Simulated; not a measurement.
## OH on Ti(0001), hcp start, 2x2 cell: photoemission fingerprints

Wanted: core-level shifts and unfolded surface bands for OH on Ti(0001), hcp start, 2x2 cell.

Calculated with an electronic-structure code; DFT, PBE, plane-wave PAW, default files, scalar-relativistic.

**1. The structure**

The cell holds 4 atoms: 4 Ti. Its edges and angles: a = 2.940 Å, b = 2.940 Å, c = 21.975 Å, α = 90.0°, β = 90.0°, γ = 60.0°. It derives from Ti. Vacuum lies along c.

**2. The clean face**

The clean face is the reference for what the added atoms change.

Input file input.yaml:

```yaml
crystal:
  lattice:
    - [2.94, 0.0, 0.0]
    - [1.47, 2.5461146871, 0.0]
    - [0.0, 0.0, 21.975]
  atoms:
    - { symbol: Ti, position: [0.0, 0.0, 0.658703072] }
    - { symbol: Ti, position: [0.666666667, 0.666666667, 0.552901024] }
    - { symbol: Ti, position: [0.0, 0.0, 0.447098976] }
    - { symbol: Ti, position: [0.666666667, 0.666666667, 0.341296928] }
kpoints:
  mp_grid: { grid: [18, 18, 1] }
scf:
  occupations: { method: fermi_dirac, width: 0.05 }
  n_extra_bands: 12
hamiltonian:
  xc: pbe
  pseudopotentials: { kind: paw }
output:
  forces: true
  write_potential: true
  volumetric_format: []
  dos:
    projected: true
    de: 0.05
    e_range: [-30, 12]
    method: { smearing: { sigma: 0.1, scheme: gaussian } }
efield:
  axis: 3
  dipole_correction: true
relax:
  f_tol: 0.03
  max_steps: 50
  constraints: [{ sites: [2, 3] }]
```

The run is started by

```console
$ dft run input.yaml --threads 8 --pin off --max-ram 20480MiB --backend cpu --events-out ev --progress --plain --runs-dir out
```

Numbers of over 12 decimals in the logs are rounded to 6 here.

The program printed:

```text
scf.n_extra_bands = 12 over 24 filled bands (N_el = 48.0): the run solves 36 bands
Engine: dft, aarch64-unknown-linux-gnu
Pseudopotentials: kind: paw
Pseudopotential: Ti, paw, valence charge 12, recommended cutoff 420 eV (normal), Ti.paw
Functional definition: PBE
  parameter kappa = 0.804
  parameter beta = 0.066725
  exchange = pbe_x(kappa = kappa, mu = beta*pi^2/3)
  correlation = pbe_c(beta = beta)
Crystal: 4 atoms, lattice volume = 164.496 Å³
Basis set: ecut = 420 eV, 3169 PW (Γ), exchange–correlation on 40×40×300 points (8 copies of the dense FFT grid, shifted against one another)
Bands: 36, of which v1, the nominal top of the filled ones, is band 24 counted from 1 (23 counted from 0)
Symmetry: 6 space group operations
k-points: 37 of 324 (time reversal used)
Non-local potential: Ti, projectors of the file, l = 0: 3, l = 1: 2, l = 2: 3, l = 3: 1
PAW form: soft (Blöchl's): semilocal exchange-correlation on the pseudo side does not see the compensation charge
PAW one-centre angular grid: Ti, 590 points (default); XC on 64 Gauss nodes
Initial density: superposition of atomic densities (neutral atoms: chi_scale 0, normalization atom), corrected by the library's trained network
Initial wavefunctions: pseudopotential atomic-orbital guess
Functional: x = pbe(κ = 0.804, μ = 0.219515), c = pbe(β = 0.066725)
SCF iter   1: F=—  HF=-9996.753415 eV  |F-HF|=—  |Δ(HF+E_count)|=         —  Δρ=7.39e-3  dr2=4.71e-1  ethr=1.77e-3  p=0.000 e·Å  D=1.28e-13 V/Å  ΔV_dip=-0.00 eV  dr2_dipole=6.08e-8  V_vac-E_F(+/−)=4.13/4.13 eV  ⟨swp⟩=6.5  Hψ=5694  notcnv=0  defer=11
efield: sawtooth ramp at fractional position 0.9500 (placed from the atoms, in the widest stretch of the axis that holds none; the zero of the levels goes with the place), width 0.1000; the density the first Hamiltonian is built on has a dipole p = 0.000 e·Å; the dipole correction subtracts the counter field D = 1.28e-13 V/Å, which shifts the + side's vacuum level by -0.00 eV against the − side's; the planar-averaged density in the ramp window peaks in size at 1.7e-4 e/Å³
preconditioner: auto → LDOS  [metal: Δε(μ)=0.007 eV  Ē_g=3.047 eV  σ=0.050 eV  W_gap=0.03  n_scr=14 (ndim 8)  ℏωp=11.6 eV  f_vac=0.495  D(μ)=8.64/eV (n_scr^D=98)  β→1.0]
SCF iter   2: F=—  HF=-9996.743258 eV  |F-HF|=—  |Δ(HF+E_count)|=   1.02e-2  Δρ=2.68e-3  dr2=3.00e-2  ethr=9.82e-4  p=-0.000 e·Å  D=-4.58e-5 V/Å  ΔV_dip=0.00 eV  dr2_dipole=7.87e-6  V_vac-E_F(+/−)=4.40/4.40 eV  ⟨swp⟩=2.0  Hψ=1845  notcnv=0  defer=31
SCF iter   3: F=—  HF=-9996.742978 eV  |F-HF|=—  |Δ(HF+E_count)|=   2.80e-4  Δρ=9.14e-4  dr2=3.90e-3  ethr=6.25e-5  p=-0.000 e·Å  D=-7.91e-6 V/Å  ΔV_dip=0.00 eV  dr2_dipole=1.12e-5  V_vac-E_F(+/−)=4.40/4.40 eV  ⟨swp⟩=2.1  Hψ=1927  notcnv=0  defer=52
SCF iter   4: F=—  HF=-9996.742847 eV  |F-HF|=—  |Δ(HF+E_count)|=   1.31e-4  Δρ=2.48e-4  dr2=1.25e-4  ethr=8.13e-6  p=-0.000 e·Å  D=-2.11e-5 V/Å  ΔV_dip=0.00 eV  dr2_dipole=8.02e-9  V_vac-E_F(+/−)=4.43/4.43 eV  ⟨swp⟩=2.0  Hψ=1555  notcnv=0  defer=48
SCF iter   5: F=—  HF=-9996.742906 eV  |F-HF|=—  |Δ(HF+E_count)|=   5.91e-5  Δρ=1.31e-4  dr2=5.36e-5  ethr=2.60e-7  p=0.000 e·Å  D=1.00e-5 V/Å  ΔV_dip=-0.00 eV  dr2_dipole=4.11e-7  V_vac-E_F(+/−)=4.45/4.45 eV  ⟨swp⟩=3.2  Hψ=2342  notcnv=0  defer=48
SCF iter   6: F=-9996.742905 eV  HF=-9996.742913 eV  |F-HF|=8.31e-6  |Δ(HF+E_count)|=   7.38e-6  Δρ=4.91e-5  dr2=1.25e-5  ethr=4.69e-8  p=0.000 e·Å  D=3.30e-6 V/Å  ΔV_dip=-0.00 eV  dr2_dipole=3.26e-8  V_vac-E_F(+/−)=4.46/4.46 eV  ⟨swp⟩=12.7  Hψ=9965  notcnv=0
SCF 1 converged in 6 iterations: F = -9996.742905 eV  dr2 = 1.25e-5
  greatest PAW one-centre occupation: 0.999 electrons in one spin orbital (limit 2), on the Ti atom at site 1 (counted from 0), in its partial waves of l = 0
relax step   1: F+E_penalty+E_count = -9996.74290490 eV  Δ(F+E_penalty+E_count) = +0.000e0 eV  max|allowed force component| = 7.012e-1 eV/Å  Δτ_max = 0.0000 Å  (6 SCF iters, dr2 threshold 2.25e-5 eV, accepted)
Initial density: handed on by an earlier stage of this run
Initial wavefunctions: those handed on with the density
SCF iter   1: F=—  HF=-9996.941476 eV  |F-HF|=—  |Δ(HF+E_count)|=         —  Δρ=1.61e-2  dr2=4.30e0  ethr=3.10e-3  p=0.000 e·Å  D=3.55e-6 V/Å  ΔV_dip=-0.00 eV  dr2_dipole=9.71e-1  V_vac-E_F(+/−)=4.48/4.48 eV  ⟨swp⟩=4.5  Hψ=3710  notcnv=0  defer=2
efield: sawtooth ramp at fractional position 0.9500 (handed on by an earlier solve), width 0.1000; the density the first Hamiltonian is built on has a dipole p = 0.000 e·Å; the dipole correction subtracts the counter field D = 3.55e-6 V/Å, which shifts the + side's vacuum level by -0.00 eV against the − side's; the planar-averaged density in the ramp window peaks in size at 1.4e-5 e/Å³
preconditioner: auto → LDOS  [metal: Δε(μ)=0.006 eV  Ē_g=3.138 eV  σ=0.050 eV  W_gap=0.03  n_scr=14 (ndim 8)  ℏωp=11.6 eV  f_vac=0.503  D(μ)=7.29/eV (n_scr^D=72)  β→1.0]
SCF iter   2: F=—  HF=-9996.822134 eV  |F-HF|=—  |Δ(HF+E_count)|=   1.19e-1  Δρ=8.09e-3  dr2=4.53e-1  ethr=3.10e-3  p=0.013 e·Å  D=1.38e-2 V/Å  ΔV_dip=-0.30 eV  dr2_dipole=5.73e-3  V_vac-E_F(+/−)=4.17/4.47 eV  ⟨swp⟩=2.0  Hψ=2274  notcnv=0  defer=43
SCF iter   3: F=—  HF=-9996.785850 eV  |F-HF|=—  |Δ(HF+E_count)|=   3.63e-2  Δρ=2.53e-3  dr2=6.08e-2  ethr=9.43e-4  p=0.006 e·Å  D=7.08e-3 V/Å  ΔV_dip=-0.16 eV  dr2_dipole=1.10e-2  V_vac-E_F(+/−)=4.33/4.48 eV  ⟨swp⟩=2.1  Hψ=1999  notcnv=0  defer=43
SCF iter   4: F=—  HF=-9996.781001 eV  |F-HF|=—  |Δ(HF+E_count)|=   4.85e-3  Δρ=8.99e-4  dr2=1.02e-2  ethr=1.27e-4  p=0.007 e·Å  D=7.43e-3 V/Å  ΔV_dip=-0.16 eV  dr2_dipole=3.84e-3  V_vac-E_F(+/−)=4.32/4.49 eV  ⟨swp⟩=2.1  Hψ=1990  notcnv=0  defer=43
SCF iter   5: F=—  HF=-9996.780998 eV  |F-HF|=—  |Δ(HF+E_count)|=   2.28e-6  Δρ=1.95e-4  dr2=1.81e-4  ethr=2.13e-5  p=0.007 e·Å  D=7.32e-3 V/Å  ΔV_dip=-0.16 eV  dr2_dipole=5.31e-5  V_vac-E_F(+/−)=4.33/4.49 eV  ⟨swp⟩=1.1  Hψ=1335  notcnv=0  defer=43
SCF iter   6: F=—  HF=-9996.781011 eV  |F-HF|=—  |Δ(HF+E_count)|=   1.26e-5  Δρ=7.77e-5  dr2=3.08e-5  ethr=3.76e-7  p=0.006 e·Å  D=7.14e-3 V/Å  ΔV_dip=-0.16 eV  dr2_dipole=6.00e-6  V_vac-E_F(+/−)=4.33/4.49 eV  ⟨swp⟩=2.0  Hψ=1610  notcnv=0  defer=43
SCF iter   7: F=-9996.781017 eV  HF=-9996.781017 eV  |F-HF|=1.08e-7  |Δ(HF+E_count)|=   6.52e-6  Δρ=2.86e-5  dr2=2.25e-6  ethr=6.40e-8  p=0.006 e·Å  D=7.01e-3 V/Å  ΔV_dip=-0.15 eV  dr2_dipole=4.69e-7  V_vac-E_F(+/−)=4.34/4.49 eV  ⟨swp⟩=14.6  Hψ=9975  notcnv=0
SCF 2 converged in 7 iterations: F = -9996.781017 eV  dr2 = 2.25e-6
  Residual-converged pass: ⟨swp⟩=1.0  Hψ=1480  notcnv=0  max |occ|·‖R‖ = 7.1e-9 eV (tolerance 1.0e-8 eV)  dr2=2.25e-6  dr2_onsite=5.09e-8  max |Δocc| = 2.2e-10
  greatest PAW one-centre occupation: 0.999 electrons in one spin orbital (limit 2), on the Ti atom at site 2 (counted from 0), in its partial waves of l = 0
relax step   2: F+E_penalty+E_count = -9996.78101737 eV  Δ(F+E_penalty+E_count) = -3.811e-2 eV  max|allowed force component| = 4.815e-1 eV/Å  Δτ_max = 0.1362 Å  (7 SCF iters, dr2 threshold 3.07e-5 eV, accepted)
iter 1 solved again at ethr=1.00e-3 eV; its pass at ethr=3.10e-3 eV (dr2=4.80e-1 eV) is discarded
SCF iter   1: F=—  HF=-9996.820018 eV  |F-HF|=—  |Δ(HF+E_count)|=         —  Δρ=5.96e-3  dr2=3.96e-1  ethr=1.00e-3  p=0.006 e·Å  D=7.01e-3 V/Å  ΔV_dip=-0.15 eV  dr2_dipole=6.13e-3  V_vac-E_F(+/−)=4.33/4.48 eV  ⟨swp⟩=1.0  Hψ=4421  notcnv=0  defer=38
efield: sawtooth ramp at fractional position 0.9500 (handed on by an earlier solve), width 0.1000; the density the first Hamiltonian is built on has a dipole p = 0.006 e·Å; the dipole correction subtracts the counter field D = 7.01e-3 V/Å, which shifts the + side's vacuum level by -0.15 eV against the − side's; the planar-averaged density in the ramp window peaks in size at 1.4e-5 e/Å³
preconditioner: auto → LDOS  [metal: Δε(μ)=0.017 eV  Ē_g=3.079 eV  σ=0.050 eV  W_gap=0.09  n_scr=14 (ndim 8)  ℏωp=11.6 eV  f_vac=0.498  D(μ)=8.29/eV (n_scr^D=98)  β→1.0]
SCF iter   2: F=—  HF=-9996.802399 eV  |F-HF|=—  |Δ(HF+E_count)|=   1.76e-2  Δρ=3.08e-3  dr2=6.95e-2  ethr=8.25e-4  p=0.002 e·Å  D=2.10e-3 V/Å  ΔV_dip=-0.05 eV  dr2_dipole=2.28e-4  V_vac-E_F(+/−)=4.45/4.50 eV  ⟨swp⟩=2.1  Hψ=1820  notcnv=0  defer=38
SCF iter   3: F=—  HF=-9996.799610 eV  |F-HF|=—  |Δ(HF+E_count)|=   2.79e-3  Δρ=8.66e-4  dr2=5.60e-3  ethr=1.45e-4  p=0.004 e·Å  D=3.96e-3 V/Å  ΔV_dip=-0.09 eV  dr2_dipole=5.02e-5  V_vac-E_F(+/−)=4.40/4.49 eV  ⟨swp⟩=2.0  Hψ=1965  notcnv=0  defer=41
SCF iter   4: F=—  HF=-9996.799240 eV  |F-HF|=—  |Δ(HF+E_count)|=   3.70e-4  Δρ=2.70e-4  dr2=2.30e-4  ethr=1.17e-5  p=0.003 e·Å  D=3.58e-3 V/Å  ΔV_dip=-0.08 eV  dr2_dipole=6.96e-7  V_vac-E_F(+/−)=4.41/4.49 eV  ⟨swp⟩=2.0  Hψ=1606  notcnv=0  defer=43
SCF iter   5: F=-9996.799253 eV  HF=-9996.799252 eV  |F-HF|=8.55e-7  |Δ(HF+E_count)|=   1.22e-5  Δρ=7.43e-5  dr2=1.18e-5  ethr=3.02e-8  p=0.003 e·Å  D=3.50e-3 V/Å  ΔV_dip=-0.08 eV  dr2_dipole=8.52e-7  V_vac-E_F(+/−)=4.41/4.49 eV  ⟨swp⟩=13.4  Hψ=11227  notcnv=0
SCF 3 converged in 5 iterations: F = -9996.799253 eV  dr2 = 1.18e-5
relax step   3: F+E_penalty+E_count = -9996.79925279 eV  Δ(F+E_penalty+E_count) = -1.824e-2 eV  max|allowed force component| = 8.403e-3 eV/Å  Δτ_max = 0.0668 Å  (5 SCF iters, dr2 threshold 1.45e-5 eV, accepted)
[...]
relax step   4: F+E_penalty+E_count = -9996.79926024 eV  Δ(F+E_penalty+E_count) = -7.451e-6 eV  max|allowed force component| = 6.557e-3 eV/Å  Δτ_max = 0.0000 Å  (5 SCF iters, accepted)
SCF iter   1: F=—  HF=-9996.799567 eV  |F-HF|=—  |Δ(HF+E_count)|=         —  Δρ=1.06e-3  dr2=2.18e-2  ethr=1.32e-4  p=0.003 e·Å  D=3.56e-3 V/Å  ΔV_dip=-0.08 eV  dr2_dipole=5.05e-3  V_vac-E_F(+/−)=4.41/4.48 eV  ⟨swp⟩=2.0  Hψ=2252  notcnv=0  defer=9
efield: sawtooth ramp at fractional position 0.9500 (handed on by an earlier solve), width 0.1000; the density the first Hamiltonian is built on has a dipole p = 0.003 e·Å; the dipole correction subtracts the counter field D = 3.56e-3 V/Å, which shifts the + side's vacuum level by -0.08 eV against the − side's; the planar-averaged density in the ramp window peaks in size at 1.4e-5 e/Å³
preconditioner: auto → LDOS  [metal: Δε(μ)=0.007 eV  Ē_g=3.087 eV  σ=0.050 eV  W_gap=0.04  n_scr=14 (ndim 8)  ℏωp=11.6 eV  f_vac=0.498  D(μ)=8.12/eV (n_scr^D=86)  β→1.0]
SCF iter   2: F=—  HF=-9996.799274 eV  |F-HF|=—  |Δ(HF+E_count)|=   2.93e-4  Δρ=3.37e-4  dr2=7.20e-4  ethr=4.54e-5  p=0.004 e·Å  D=3.91e-3 V/Å  ΔV_dip=-0.09 eV  dr2_dipole=1.98e-5  V_vac-E_F(+/−)=4.40/4.48 eV  ⟨swp⟩=1.0  Hψ=1628  notcnv=0  defer=9
SCF iter   3: F=—  HF=-9996.799271 eV  |F-HF|=—  |Δ(HF+E_count)|=   2.83e-6  Δρ=1.31e-4  dr2=1.15e-4  ethr=1.50e-6  p=0.003 e·Å  D=3.72e-3 V/Å  ΔV_dip=-0.08 eV  dr2_dipole=1.20e-5  V_vac-E_F(+/−)=4.40/4.48 eV  ⟨swp⟩=1.4  Hψ=1306  notcnv=0  defer=9
SCF iter   4: F=—  HF=-9996.799267 eV  |F-HF|=—  |Δ(HF+E_count)|=   4.55e-6  Δρ=1.56e-5  dr2=1.77e-6  ethr=2.39e-7  p=0.003 e·Å  D=3.68e-3 V/Å  ΔV_dip=-0.08 eV  dr2_dipole=2.08e-7  V_vac-E_F(+/−)=4.40/4.48 eV  ⟨swp⟩=2.0  Hψ=1463  notcnv=0  defer=9
SCF iter   5: F=—  HF=-9996.799270 eV  |F-HF|=—  |Δ(HF+E_count)|=   3.48e-6  Δρ=9.77e-6  dr2=8.44e-7  ethr=2.08e-10  p=0.003 e·Å  D=3.64e-3 V/Å  ΔV_dip=-0.08 eV  dr2_dipole=2.13e-7  V_vac-E_F(+/−)=4.40/4.48 eV  ⟨swp⟩=11.9  Hψ=8606  notcnv=0
SCF iter   6: F=-9996.799270 eV  HF=-9996.799270 eV  |F-HF|=7.42e-9  |Δ(HF+E_count)|=   1.40e-8  Δρ=2.67e-6  dr2=2.35e-8  ethr=2.08e-10  p=0.003 e·Å  D=3.61e-3 V/Å  ΔV_dip=-0.08 eV  dr2_dipole=5.50e-9  V_vac-E_F(+/−)=4.41/4.48 eV  ⟨swp⟩=8.6  Hψ=7912  notcnv=0
SCF 5 converged in 6 iterations: F = -9996.799270 eV  dr2 = 2.35e-8
relax step   5: F+E_penalty+E_count = -9996.79927011 eV  Δ(F+E_penalty+E_count) = -9.870e-6 eV  max|allowed force component| = 5.147e-3 eV/Å  Δτ_max = 0.0064 Å  (6 SCF iters, accepted)
NSCF: frozen V_eff on 37 k-points
the band table was solved once a step of the walk had ended and its energy, with any forces and stress, was formed, with the checks that follow a solve (6393 applications of the Hamiltonian). They found nothing against the state; the energy, forces and stress were not computed again (output.eigenvalues in the input reference)
WARN: The output density's exchange-correlation potential varies sharply where the density is thin. Do not read a vacuum level from v_tot or v_xc, or from such a field of the output density. On a cell that repeats whose density bears no net charge and no dipole along the vacuum's axis use v_es (v_loc + v_h of the components); under efield.dipole_correction with no amplitude use v_es + v_field, which holds any externa [...]
SCF converged after 6 iterations
Free energy (F): -9996.799270 eV
Harris-Foulkes:  -9996.799270 eV  (|F-HF|=7.42e-9)
Internal energy: -9996.733023 eV  (E = F + TS)
E sigma→0 (E₀):  -9996.766147 eV
Entropy (-TS):   -0.066247 eV (-16.562 meV/atom)
Fermi energy:    3.239086 eV
Dipole field:    D = 0.003496 V/Å  (p = 0.003178 e·Å, saw-weighted, corrected)
Work function:   Φ+ = 4.4068 eV   Φ− = 4.4836 eV
Levels:          The Fermi level and band energies are counted from a zero that moves with the ramp; work functions are not
--- Per-component energies (eV) ---
  E_band       = -1115.332013
  E_kinetic    = 1086.479503
  E_local      = -38554.865549  (includes V_loc(G=0)·N_el)
  E_nonlocal   = 34.203734
  E_hartree    = 18743.723741
  E_xc         = -387.284996
  E_vxc        = -484.237307  (∫ρ·V_xc dr)
  E_paw        = -4190.839468  (= ΣΔE_a)
  E_vpaw       = -684.380514  (= ΣTr[D̂ρ^β])
  E_aug_tail   = 0.000476  (compensation charges beyond the density's cutoff)
  E_efield     = 0.000006  (sawtooth field / dipole correction)
  E_vefield    = -0.000485  (∫n·V_field dr)
  E_ewald      = 13271.849529
  E_smearing   = -0.066247  (= −TS)
  E_closure    = 0.000000  (closes the sum)
  Σ components = -9996.799270   (vs F -9996.799270, Δ=0.00e0)
--- Forces (eV/Å), atoms counted from 1 ---
  atom   1  Ti    -0.00000000     0.00000000     0.00145687
  atom   2  Ti     0.00000000     0.00000000     0.00514666
  atom   3  Ti    -0.00000000     0.00000000    -0.61537126
  atom   4  Ti     0.00000000     0.00000000     0.60872952
  max |Σ_I F_I| component: 3.82e-5 eV/Å
--- Band table (eV; the first three rows and the last of 37) ---
  k-point 0: bands = [... 20 lower, 2.9799, 3.2280, 3.6801, 3.7355, 3.8833, 3.8833, 3.9562, 3.9562, ... 8 higher]
  k-point 1: bands = [... 20 lower, 2.9535, 3.2194, 3.5882, 3.6563, 3.8493, 3.9308, 3.9316, 4.0074, ... 8 higher]
  k-point 2: bands = [... 20 lower, 2.8570, 3.1426, 3.3605, 3.5544, 3.6995, 3.8114, 4.0037, 4.0618, ... 8 higher]
  k-point 36: bands = [... 20 lower, 2.0654, 2.4456, 2.5173, 3.1842, 3.1915, 3.3226, 3.3631, 3.5119, ... 8 higher]
--- Relaxed structure (5 steps of the walk, 5 accepted, 0 SCFs on fresh bases) ---
  F+E_penalty+E_count = -9996.79927011 eV   max|allowed force component| = 5.147e-3 eV/Å
  atoms:
    - { symbol: Ti, position: [0, 0, 0.655254] }
    - { symbol: Ti, position: [0.666667, 0.666667, 0.556889] }
    - { symbol: Ti, position: [0.0, 0.0, 0.447098976] }
    - { symbol: Ti, position: [0.666667, 0.666667, 0.341297] }
```

Run time: 10 s. Hardware: 8 threads of Arm Neoverse V2, shared host; peak memory 0.71 GiB.

The steps of the relaxation:

| step | energy less that of the first step (eV) | largest force component (eV/Å) |
| --- | --- | --- |
| 1 | 0.0000 | 0.7012 |
| 2 | -0.0381 | 0.4815 |
| 3 | -0.0563 | 0.0084 |
| 4 | -0.0564 | 0.0066 |
| 5 | -0.0564 | 0.0051 |

Forces are held to the 6 operations that the run works with; a distortion that breaks them can't arise in this run.

The atoms that moved most (Å):

| atom | dx | dy | dz | length |
| --- | --- | --- | --- | --- |
| Ti2 | 0.000 | 0.000 | 0.088 | 0.088 |
| Ti1 | 0.000 | 0.000 | -0.076 | 0.076 |

Numbers from this step:

```yaml
free_energy: -9996.7993 eV
energy_at_zero_smearing: -9996.7661 eV
smearing_term_ts: 0.06625 eV
fermi_energy: 3.239 eV
symmetry_operations: 6
zero_of_energy: Fermi level
share_of_occupied_states_in_no_projected_shell: 0.0327 of the occupied states in the window
dos_at_the_fermi_level: 8.185 states/eV/cell
work_function_upper_face: 4.405 eV
work_function_lower_face: 4.484 eV
```

This run's widths, added to any smearing of the DOS itself: Gaussian 0.15 eV, Lorentzian 0.05 eV plus 0.05 an eV of depth. Table of intensity by binding energy, zero at the Fermi level; values in % of the maximum within 13 eV:

| binding energy (eV) | 21.2 eV | 60 eV | 150 eV | 1486.7 eV | 8047.8 eV |
| --- | --- | --- | --- | --- | --- |
| -1.0 | 0.711 | 0.736 | 0.724 | 0.818 | 0.882 |
| -0.5 | 1.58 | 1.65 | 1.61 | 1.73 | 1.62 |
| 0.0 | 45.8 | 48.0 | 46.6 | 46.7 | 34.4 |
| 0.5 | 60.0 | 62.1 | 60.8 | 60.2 | 42.7 |
| 1.0 | 76.9 | 80.4 | 78.3 | 71.4 | 37.6 |
| 1.5 | 50.7 | 51.3 | 51.0 | 51.9 | 41.2 |
| 2.0 | 49.1 | 50.2 | 50.1 | 63.5 | 87.2 |
| 2.5 | 24.4 | 24.9 | 25.3 | 46.9 | 96.3 |
| 3.0 | 7.73 | 7.97 | 8.40 | 28.9 | 79.0 |
| 3.5 | 3.43 | 3.61 | 3.95 | 20.9 | 63.1 |
| 4.0 | 1.52 | 1.60 | 1.88 | 14.5 | 46.1 |
| 4.5 | 0.899 | 0.967 | 1.22 | 12.4 | 40.6 |
| 5.0 | 0.493 | 0.530 | 0.690 | 7.82 | 25.8 |
| 5.5 | 0.316 | 0.339 | 0.456 | 5.61 | 18.6 |
| 6.0 | 0.189 | 0.198 | 0.228 | 1.61 | 5.07 |
| 6.5 | 0.137 | 0.142 | 0.152 | 0.615 | 1.76 |
| 7.0 | 0.109 | 0.113 | 0.118 | 0.382 | 1.03 |

(Part 1 of 5 ends here.)

[Logs are printed without paths, hosts, clocks, repeated set-up lines and the standing remarks that a program may print on its own settings, such as how far it seeks lower states.]

[Hosts, paths, dates, database ids (printed as entryN), source tags and the programs' standing remarks are cut or masked in the printed files.]

[Maps of the electrostatic potential energy from the program leave out the sawtooth potential of an applied field or a dipole correction, so their vacuum need not be flat; work functions include it.]
